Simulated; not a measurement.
# Ba on Ir(111): change of the work function, part 2 of 3

Aim: the work function of Ir(111) at several coverages of Ba (fcc site), and the dipole that each adsorbate carries.

Plane-wave DFT, PBE, built-in PAW.

So far, work function, upper face (eV): step 2 (the clean slab) 5.49.

**3. Adsorbate added, k-mesh 4×4×1, coverage 0.111 ML**

System of this step: Ba/Ir(111). The cell holds 37 atoms: 36 Ir and 1 Ba. Its edges and angles: a = 8.146 Å, b = 8.146 Å, c = 27.950 Å, α = 90.0°, β = 90.0°, γ = 60.0°. Vacuum lies along c.

The clean slab as it ended is repeated in the plane and the adsorbate is set on one face; the cell's size fixes the coverage, and the k-mesh shrinks with it to keep the sampling density about even. Adsorbate and upper layers relax, since the dipole depends on the height.

Input file input.yaml:

```yaml
crystal:
  lattice:
    - [8.1458701194, 0.0, 0.0]
    - [4.0729350597, 7.0545304593, 0.0]
    - [0.0, 0.0, 27.950071296]
  atoms:
    - { symbol: Ir, position: [0.0, 0.0, 0.3220027564] }
    - { symbol: Ir, position: [0.1111111111, 0.1111111111, 0.4013236644] }
    - { symbol: Ir, position: [0.2222222222, 0.2222222222, 0.4805522328] }
    - { symbol: Ir, position: [0.0, 0.0, 0.559400465] }
    - { symbol: Ir, position: [0.0, 0.3333333333, 0.3220027564] }
    - { symbol: Ir, position: [0.1111111111, 0.4444444444, 0.4013236644] }
    - { symbol: Ir, position: [0.2222222222, 0.5555555556, 0.4805522328] }
    - { symbol: Ir, position: [0.0, 0.3333333333, 0.559400465] }
    - { symbol: Ir, position: [0.0, 0.6666666667, 0.3220027564] }
    - { symbol: Ir, position: [0.1111111111, 0.7777777778, 0.4013236644] }
    - { symbol: Ir, position: [0.2222222222, 0.8888888889, 0.4805522328] }
    - { symbol: Ir, position: [0.0, 0.6666666667, 0.559400465] }
    - { symbol: Ir, position: [0.3333333333, 0.0, 0.3220027564] }
    - { symbol: Ir, position: [0.4444444444, 0.1111111111, 0.4013236644] }
    - { symbol: Ir, position: [0.5555555556, 0.2222222222, 0.4805522328] }
    - { symbol: Ir, position: [0.3333333333, 0.0, 0.559400465] }
    - { symbol: Ir, position: [0.3333333333, 0.3333333333, 0.3220027564] }
    - { symbol: Ir, position: [0.4444444444, 0.4444444444, 0.4013236644] }
    - { symbol: Ir, position: [0.5555555556, 0.5555555556, 0.4805522328] }
    - { symbol: Ir, position: [0.3333333333, 0.3333333333, 0.559400465] }
    - { symbol: Ir, position: [0.3333333333, 0.6666666667, 0.3220027564] }
    - { symbol: Ir, position: [0.4444444444, 0.7777777778, 0.4013236644] }
    - { symbol: Ir, position: [0.5555555556, 0.8888888889, 0.4805522328] }
    - { symbol: Ir, position: [0.3333333333, 0.6666666667, 0.559400465] }
    - { symbol: Ir, position: [0.6666666667, 0.0, 0.3220027564] }
    - { symbol: Ir, position: [0.7777777778, 0.1111111111, 0.4013236644] }
    - { symbol: Ir, position: [0.8888888889, 0.2222222222, 0.4805522328] }
    - { symbol: Ir, position: [0.6666666667, 0.0, 0.559400465] }
    - { symbol: Ir, position: [0.6666666667, 0.3333333333, 0.3220027564] }
    - { symbol: Ir, position: [0.7777777778, 0.4444444444, 0.4013236644] }
    - { symbol: Ir, position: [0.8888888889, 0.5555555556, 0.4805522328] }
    - { symbol: Ir, position: [0.6666666667, 0.3333333333, 0.559400465] }
    - { symbol: Ir, position: [0.6666666667, 0.6666666667, 0.3220027564] }
    - { symbol: Ir, position: [0.7777777778, 0.7777777778, 0.4013236644] }
    - { symbol: Ir, position: [0.8888888889, 0.8888888889, 0.4805522328] }
    - { symbol: Ir, position: [0.6666666667, 0.6666666667, 0.559400465] }
    - { symbol: Ba, position: [0.1111111111, 0.1111111111, 0.6779972436] }
kpoints:
  mp_grid: { grid: [4, 4, 1] }
hamiltonian:
  xc: pbe
scf:
  occupations: { method: fermi_dirac, width: 0.1 }
  convergence: { dr2_threshold: 1.0e-08 }
efield:
  axis: 3
  dipole_correction: true
  ramp_position: 0.97
  ramp_width: 0.06
relax:
  f_tol: 0.02
  max_steps: 60
  constraints:
    - { sites: [0, 1, 4, 5, 8, 9, 12, 13, 16, 17, 20, 21, 24, 25, 28, 29, 32, 33] }
output:
  write_potential: true
  write_density: true
  volumetric_format: npy
```

Run with:

```bash
> dft run input.yaml --threads 4 --pin off --max-ram 16384MiB --backend cpu --events-out ev --progress --plain --runs-dir out
```

Numbers of over 12 decimals in the logs are rounded to 6 here.

The log of the run:

```text
[...]
Crystal: 37 atoms, lattice volume = 1606.159 Å³
Basis set: ecut = 420 eV, 31359 PW (Γ), exchange–correlation on 120×120×384 points (8 copies of the dense FFT grid, shifted against one another)
Bands: 374, of which v1, the nominal top of the filled ones, is band 311 counted from 1 (310 counted from 0)
Symmetry: 6 space group operations
[...]
k-points: 4 of 16 (time reversal used)
[...]
SCF iter   1: F=—  HF=-435607.180608 eV  |F-HF|=—  |Δ(HF+E_count)|=         —  Δρ=8.37e-3  dr2=1.74e1  ethr=1.77e-3  p=1.245 e·Å  D=1.40e-1 V/Å  ΔV_dip=-3.92 eV  dr2_dipole=1.01e0  V_vac-E_F(+/−)=1.22/5.14 eV  ⟨swp⟩=8.5  Hψ=7000  notcnv=0  defer=16
[...]
SCF iter  13: F=-435606.777587 eV  HF=-435606.777587 eV  |F-HF|=2.33e-10  |Δ(HF+E_count)|=   1.93e-8  Δρ=2.73e-7  dr2=3.07e-9  ethr=1.61e-12  p=1.129 e·Å  D=1.27e-1 V/Å  ΔV_dip=-3.56 eV  dr2_dipole=3.92e-11  V_vac-E_F(+/−)=1.95/5.51 eV  ⟨swp⟩=10.2  Hψ=10855  notcnv=0
SCF 1 converged in 13 iterations: F = -435606.777587 eV  dr2 = 3.07e-9
[...]
relax step   1: F+E_penalty+E_count = -435606.77758745 eV  Δ(F+E_penalty+E_count) = +0.000e0 eV  max|allowed force component| = 2.251e0 eV/Å  Δτ_max = 0.0000 Å  (13 SCF iters, accepted)
[...]
SCF iter   1: F=—  HF=-435607.313443 eV  |F-HF|=—  |Δ(HF+E_count)|=         —  Δρ=2.80e-3  dr2=1.22e0  ethr=1.54e-4  p=1.129 e·Å  D=1.27e-1 V/Å  ΔV_dip=-3.56 eV  dr2_dipole=2.91e-1  V_vac-E_F(+/−)=1.97/5.53 eV  ⟨swp⟩=2.0  Hψ=5372  notcnv=0  defer=25
[...]
eigensolver tolerance schedule calibrated: the retry pair's looser diagonalisation under-reported the residual by θ = 0.21 (0.16/decade); ethr = c·dr2/N_el runs at the constant in force after the calibration composes with the one it found (an armed cap, an earlier calibration), c = 3.7e-2
[...]
SCF iter   2: F=—  HF=-435607.273491 eV  |F-HF|=—  |Δ(HF+E_count)|=   4.00e-2  Δρ=1.17e-3  dr2=6.06e-2  ethr=7.25e-5  p=1.184 e·Å  D=1.33e-1 V/Å  ΔV_dip=-3.73 eV  dr2_dipole=1.23e-2  V_vac-E_F(+/−)=1.78/5.51 eV  ⟨swp⟩=3.0  Hψ=2339  notcnv=0  defer=25
[...]
SCF iter  11: F=-435607.269528 eV  HF=-435607.269528 eV  |F-HF|=1.28e-9  |Δ(HF+E_count)|=   2.29e-8  Δρ=3.11e-7  dr2=3.00e-9  ethr=1.00e-12  p=1.217 e·Å  D=1.37e-1 V/Å  ΔV_dip=-3.83 eV  dr2_dipole=1.08e-10  V_vac-E_F(+/−)=1.68/5.51 eV  ⟨swp⟩=10.5  Hψ=11340  notcnv=0
SCF 2 converged in 11 iterations: F = -435607.269528 eV  dr2 = 3.00e-9
[...]
relax step   2: F+E_penalty+E_count = -435607.26952805 eV  Δ(F+E_penalty+E_count) = -4.919e-1 eV  max|allowed force component| = 2.146e0 eV/Å  Δτ_max = 0.1949 Å  (11 SCF iters, accepted)
SCF iter   1: F=—  HF=-435607.716100 eV  |F-HF|=—  |Δ(HF+E_count)|=         —  Δρ=3.06e-3  dr2=1.35e0  ethr=1.81e-3  p=1.217 e·Å  D=1.37e-1 V/Å  ΔV_dip=-3.83 eV  dr2_dipole=3.66e-1  V_vac-E_F(+/−)=1.70/5.53 eV  ⟨swp⟩=6.5  Hψ=3407  notcnv=0  defer=31
[...]
SCF iter  10: F=-435607.666604 eV  HF=-435607.666604 eV  |F-HF|=1.92e-8  |Δ(HF+E_count)|=   7.25e-8  Δρ=4.32e-7  dr2=5.82e-9  ethr=1.61e-12  p=1.243 e·Å  D=1.40e-1 V/Å  ΔV_dip=-3.91 eV  dr2_dipole=6.23e-11  V_vac-E_F(+/−)=1.60/5.51 eV  ⟨swp⟩=10.2  Hψ=11809  notcnv=0
SCF 3 converged in 10 iterations: F = -435607.666604 eV  dr2 = 5.82e-9
[...]
relax step   3: F+E_penalty+E_count = -435607.66660423 eV  Δ(F+E_penalty+E_count) = -3.971e-1 eV  max|allowed force component| = 1.591e0 eV/Å  Δτ_max = 0.1940 Å  (10 SCF iters, accepted)
[...]
relax step   4: F+E_penalty+E_count = -435607.88122035 eV  Δ(F+E_penalty+E_count) = -2.146e-1 eV  max|allowed force component| = 4.824e-1 eV/Å  Δτ_max = 0.1950 Å  (10 SCF iters, accepted)
[...]
relax step   5: F+E_penalty+E_count = -435607.91172945 eV  Δ(F+E_penalty+E_count) = -3.051e-2 eV  max|allowed force component| = 1.441e-1 eV/Å  Δτ_max = 0.0907 Å  (9 SCF iters, accepted)
[...]
relax step   6: F+E_penalty+E_count = -435607.91558883 eV  Δ(F+E_penalty+E_count) = -3.859e-3 eV  max|allowed force component| = 4.154e-2 eV/Å  Δτ_max = 0.0126 Å  (8 SCF iters, accepted)
SCF iter   1: F=—  HF=-435607.912571 eV  |F-HF|=—  |Δ(HF+E_count)|=         —  Δρ=1.17e-4  dr2=7.08e-4  ethr=2.74e-6  p=1.121 e·Å  D=1.26e-1 V/Å  ΔV_dip=-3.53 eV  dr2_dipole=2.12e-4  V_vac-E_F(+/−)=1.98/5.51 eV  ⟨swp⟩=2.0  Hψ=2374  notcnv=0  defer=49
[...]
SCF iter   7: F=-435607.915780 eV  HF=-435607.915780 eV  |F-HF|=4.77e-9  |Δ(HF+E_count)|=   3.57e-8  Δρ=2.22e-7  dr2=1.11e-9  ethr=1.61e-12  p=1.120 e·Å  D=1.26e-1 V/Å  ΔV_dip=-3.53 eV  dr2_dipole=1.16e-11  V_vac-E_F(+/−)=1.98/5.51 eV  ⟨swp⟩=9.8  Hψ=11164  notcnv=0
SCF 7 converged in 7 iterations: F = -435607.915780 eV  dr2 = 1.11e-9
relax step   7: F+E_penalty+E_count = -435607.91578006 eV  Δ(F+E_penalty+E_count) = -1.912e-4 eV  max|allowed force component| = 1.342e-2 eV/Å  Δτ_max = 0.0037 Å  (7 SCF iters, accepted)
NSCF: frozen V_eff on 4 k-points
[...]
SCF converged after 7 iterations
Free energy (F): -435607.915780 eV
[...]
Internal energy: -435606.633658 eV  (E = F + TS)
E sigma→0 (E₀):  -435607.274719 eV
Entropy (-TS):   -1.282122 eV (-34.652 meV/atom)
Fermi energy:    5.962186 eV
Dipole field:    D = 0.126180 V/Å  (p = 1.119994 e·Å, saw-weighted, corrected)
Work function:   Φ+ = 1.9785 eV   Φ− = 5.5053 eV
[...]
--- Forces (eV/Å), atoms counted from 1 ---
  atom   1  Ir     0.01220441     0.00704622     0.15612917
  atom   2  Ir     0.00000000    -0.00000000    -0.05551060
  atom   3  Ir    -0.00178191    -0.00102878     0.00200691
  atom   4  Ir    -0.01162322    -0.00671067    -0.00373998
  atom   5  Ir     0.00000000    -0.01409244     0.15612917
  atom   6  Ir     0.03509599    -0.02511310    -0.16836625
  atom   7  Ir    -0.00118935     0.00068667    -0.00091063
  atom   8  Ir    -0.00000000     0.01342133    -0.00373998
  atom   9  Ir    -0.04402511     0.02541791     0.20368119
  atom  10  Ir     0.03929658    -0.01783747    -0.16836625
  atom  11  Ir    -0.00000000     0.00205757     0.00200691
  atom  12  Ir    -0.00337505     0.00194859    -0.00199761
  atom  13  Ir    -0.01220441     0.00704622     0.15612917
  atom  14  Ir    -0.00420059     0.04295057    -0.16836625
  atom  15  Ir    -0.00000000    -0.00137334    -0.00091063
  atom  16  Ir     0.01162322    -0.00671067    -0.00373998
  atom  17  Ir    -0.00214748    -0.00123985     0.13237765
  atom  18  Ir     0.00000000     0.00000000    -0.09587368
  atom  19  Ir     0.00118935     0.00068667    -0.00091063
  atom  20  Ir     0.00168662     0.00097377    -0.00173997
  atom  21  Ir     0.00000000     0.00247969     0.13237765
  atom  22  Ir    -0.03929658    -0.01783747    -0.16836625
  atom  23  Ir    -0.00497807     0.00287409     0.00445769
  atom  24  Ir    -0.00000000    -0.00194754    -0.00173997
  atom  25  Ir     0.00000000    -0.05083582     0.20368119
  atom  26  Ir     0.00420059     0.04295057    -0.16836625
  atom  27  Ir     0.00178191    -0.00102878     0.00200691
  atom  28  Ir    -0.00000000    -0.00389718    -0.00199761
  atom  29  Ir     0.00214748    -0.00123985     0.13237765
  atom  30  Ir    -0.03509599    -0.02511310    -0.16836625
  atom  31  Ir    -0.00000000    -0.00574818     0.00445769
  atom  32  Ir    -0.00168662     0.00097377    -0.00173997
  atom  33  Ir     0.04402511     0.02541791     0.20368119
  atom  34  Ir     0.00000000    -0.00000000    -0.31754991
  atom  35  Ir     0.00497807     0.00287409     0.00445769
  atom  36  Ir     0.00337505     0.00194859    -0.00199761
  atom  37  Ba    -0.00000000    -0.00000000     0.00834375
  max |Σ_I F_I| component: 5.35e-6 eV/Å
--- Band table (eV) ---
  k-point 0: bands = [... 307 lower, 5.7162, 5.7162, 5.7210, 5.9031, 5.9429, 5.9429, 5.9494, 5.9752, ... 59 higher]
  k-point 1: bands = [... 307 lower, 5.6094, 5.8554, 5.8592, 6.0096, 6.0344, 6.0479, 6.0701, 6.1205, ... 59 higher]
  k-point 2: bands = [... 307 lower, 5.6970, 5.9033, 5.9282, 5.9922, 6.0066, 6.0678, 6.0719, 6.0740, ... 59 higher]
  k-point 3: bands = [... 307 lower, 5.7424, 5.8395, 5.9512, 5.9715, 6.0847, 6.1794, 6.2321, 6.2898, ... 59 higher]
--- Relaxed structure (7 steps of the walk, 7 accepted, 0 SCFs on fresh bases) ---
  F+E_penalty+E_count = -435607.91578006 eV   max|allowed force component| = 1.342e-2 eV/Å
  atoms:
    - { symbol: Ir, position: [1.1111113280699723e-11, 1.1111113280699722e-11, 0.3220027564] }
    - { symbol: Ir, position: [0.111111, 0.111111, 0.4013236644] }
    - { symbol: Ir, position: [0.221897, 0.221897, 0.480874] }
    - { symbol: Ir, position: [-0.0016165, -0.0016165, 0.560110] }
    - { symbol: Ir, position: [1.1111084274872951e-11, 0.333333, 0.3220027564] }
    - { symbol: Ir, position: [0.111111, 0.444444, 0.4013236644] }
    - { symbol: Ir, position: [0.222258, 0.555538, 0.480978] }
    - { symbol: Ir, position: [-0.0016165, 0.336566, 0.560110] }
    - { symbol: Ir, position: [-2.2222224060897133e-11, 0.666667, 0.3220027564] }
    - { symbol: Ir, position: [0.111111, 0.777778, 0.4013236644] }
    - { symbol: Ir, position: [0.221897, 0.889539, 0.480874] }
    - { symbol: Ir, position: [-0.000309137, 0.666821, 0.559742] }
    - { symbol: Ir, position: [0.333333, 1.1111113280699722e-11, 0.3220027564] }
    - { symbol: Ir, position: [0.444444, 0.111111, 0.4013236644] }
    - { symbol: Ir, position: [0.555538, 0.222258, 0.480978] }
    - { symbol: Ir, position: [0.336566, -0.0016165, 0.560110] }
    - { symbol: Ir, position: [0.333333, 0.333333, 0.3220027564] }
    - { symbol: Ir, position: [0.444444, 0.444444, 0.4013236644] }
    - { symbol: Ir, position: [0.555538, 0.555538, 0.480978] }
    - { symbol: Ir, position: [0.333584, 0.333584, 0.560182] }
    - { symbol: Ir, position: [0.333333, 0.666667, 0.3220027564] }
    - { symbol: Ir, position: [0.444444, 0.777778, 0.4013236644] }
    - { symbol: Ir, position: [0.556653, 0.888340, 0.480243] }
    - { symbol: Ir, position: [0.333584, 0.666166, 0.560182] }
    - { symbol: Ir, position: [0.666667, -2.2222204306928902e-11, 0.3220027564] }
    - { symbol: Ir, position: [0.777778, 0.111111, 0.4013236644] }
    - { symbol: Ir, position: [0.889539, 0.221897, 0.480874] }
    - { symbol: Ir, position: [0.666821, -0.000309137, 0.559742] }
    - { symbol: Ir, position: [0.666667, 0.333333, 0.3220027564] }
    - { symbol: Ir, position: [0.777778, 0.444444, 0.4013236644] }
    - { symbol: Ir, position: [0.888340, 0.556653, 0.480243] }
    - { symbol: Ir, position: [0.666166, 0.333584, 0.560182] }
    - { symbol: Ir, position: [0.666667, 0.666667, 0.3220027564] }
    - { symbol: Ir, position: [0.777778, 0.777778, 0.4013236644] }
    - { symbol: Ir, position: [0.888340, 0.888340, 0.480243] }
    - { symbol: Ir, position: [0.666821, 0.666821, 0.559742] }
    - { symbol: Ba, position: [0.111111, 0.111111, 0.653502] }
```

Wall time 17 min (4 threads of Arm Neoverse V1, shared host); peak memory 10 GiB.

Relaxation path:

| step | energy less that of the first step (eV) | largest force component (eV/Å) |
| --- | --- | --- |
| 1 | 0.0000 | 2.2508 |
| 2 | -0.4919 | 2.1459 |
| 3 | -0.8890 | 1.5913 |
| 4 | -1.1036 | 0.4824 |
| 5 | -1.1341 | 0.1441 |
| 6 | -1.1380 | 0.0415 |
| 7 | -1.1382 | 0.0134 |

Forces are held to the 6 operations that the run works with; a distortion that breaks them can't arise in this run.

The atoms that moved most (Å):

| atom | dx | dy | dz | length |
| --- | --- | --- | --- | --- |
| Ba37 | 0.000 | 0.000 | -0.685 | 0.685 |
| Ir8 | 0.000 | 0.023 | 0.020 | 0.030 |
| Ir4 | -0.020 | -0.011 | 0.020 | 0.030 |
| Ir16 | 0.020 | -0.011 | 0.020 | 0.030 |
| Ir32 | -0.003 | 0.002 | 0.022 | 0.022 |
| Ir20 | 0.003 | 0.002 | 0.022 | 0.022 |
| Ir24 | 0.000 | -0.004 | 0.022 | 0.022 |
| Ir15 | 0.000 | 0.000 | 0.012 | 0.012 |

Final coordinates:

```cif
data_structure
_symmetry_space_group_name_H-M 'P 1'
_symmetry_Int_Tables_number 1
_cell_length_a 8.1459
_cell_length_b 8.1459
_cell_length_c 27.9501
_cell_angle_alpha 90.000
_cell_angle_beta 90.000
_cell_angle_gamma 60.000
_cell_volume 1606.16
loop_
_atom_site_label
_atom_site_type_symbol
_atom_site_fract_x
_atom_site_fract_y
_atom_site_fract_z
_atom_site_occupancy
Ir1 Ir 0.00000 0.00000 0.32200 1
Ir2 Ir 0.11111 0.11111 0.40132 1
Ir3 Ir 0.22190 0.22190 0.48087 1
Ir4 Ir 0.99838 0.99838 0.56011 1
Ir5 Ir 0.00000 0.33333 0.32200 1
Ir6 Ir 0.11111 0.44444 0.40132 1
Ir7 Ir 0.22226 0.55554 0.48098 1
Ir8 Ir 0.99838 0.33657 0.56011 1
Ir9 Ir 0.00000 0.66667 0.32200 1
Ir10 Ir 0.11111 0.77778 0.40132 1
Ir11 Ir 0.22190 0.88954 0.48087 1
Ir12 Ir 0.99969 0.66682 0.55974 1
Ir13 Ir 0.33333 0.00000 0.32200 1
Ir14 Ir 0.44444 0.11111 0.40132 1
Ir15 Ir 0.55554 0.22226 0.48098 1
Ir16 Ir 0.33657 0.99838 0.56011 1
Ir17 Ir 0.33333 0.33333 0.32200 1
Ir18 Ir 0.44444 0.44444 0.40132 1
Ir19 Ir 0.55554 0.55554 0.48098 1
Ir20 Ir 0.33358 0.33358 0.56018 1
Ir21 Ir 0.33333 0.66667 0.32200 1
Ir22 Ir 0.44444 0.77778 0.40132 1
Ir23 Ir 0.55665 0.88834 0.48024 1
Ir24 Ir 0.33358 0.66617 0.56018 1
Ir25 Ir 0.66667 0.00000 0.32200 1
Ir26 Ir 0.77778 0.11111 0.40132 1
Ir27 Ir 0.88954 0.22190 0.48087 1
Ir28 Ir 0.66682 0.99969 0.55974 1
Ir29 Ir 0.66667 0.33333 0.32200 1
Ir30 Ir 0.77778 0.44444 0.40132 1
Ir31 Ir 0.88834 0.55665 0.48024 1
Ir32 Ir 0.66617 0.33358 0.56018 1
Ir33 Ir 0.66667 0.66667 0.32200 1
Ir34 Ir 0.77778 0.77778 0.40132 1
Ir35 Ir 0.88834 0.88834 0.48024 1
Ir36 Ir 0.66682 0.66682 0.55974 1
Ba37 Ba 0.11111 0.11111 0.65350 1
```

Numbers from this step:

```yaml
energy_at_zero_smearing: -435607.2747 eV
work_function_upper_face: 1.979 eV
work_function_lower_face: 5.505 eV
dipole_along_the_normal: 1.120 e·Å
step_between_the_vacuum_levels: -3.527 eV
```

Running mean over 2.217 Å of the planar mean; the ramp of the sawtooth is left out. Electron's electrostatic potential energy less the Fermi level against z:

| z (Å) | electron's electrostatic potential energy less the Fermi level (eV) |
| --- | --- |
| 4 | 5.50 |
| 5 | 5.50 |
| 6 | 5.43 |
| 7 | 4.28 |
| 8 | -5.50 |
| 9 | -12.7 |
| 10 | -13.3 |
| 11 | -13.5 |
| 12 | -13.5 |
| 13 | -13.5 |
| 14 | -13.4 |
| 15 | -13.2 |
| 16 | -11.9 |
| 17 | -2.54 |
| 18 | 1.12 |
| 19 | 0.844 |
| 20 | 1.63 |
| 21 | 1.94 |
| 22 | 1.97 |
| 23 | 1.98 |
| 24 | 1.98 |

The relaxation took 7 steps and lowered the energy by 1.1 eV; the largest force on the free atoms ends at 0.013 eV/Å.

The covered face has 1.98 eV, -3.51 eV against the clean one; the bare back face has moved by +0.01 eV, a measure of how thin the slab is.

[end of part 2 of 3]

[Logs are printed without paths, hosts, clocks, repeated set-up lines and the standing remarks that a program may print on its own settings, such as how far it seeks lower states.]

[Hosts, paths, dates, database ids (printed as entryN), source tags and the programs' standing remarks are cut or masked in the printed files.]

[Maps of the electrostatic potential energy from the program leave out the sawtooth potential of an applied field or a dipole correction, so their vacuum need not be flat; planar profiles and work functions include it.]
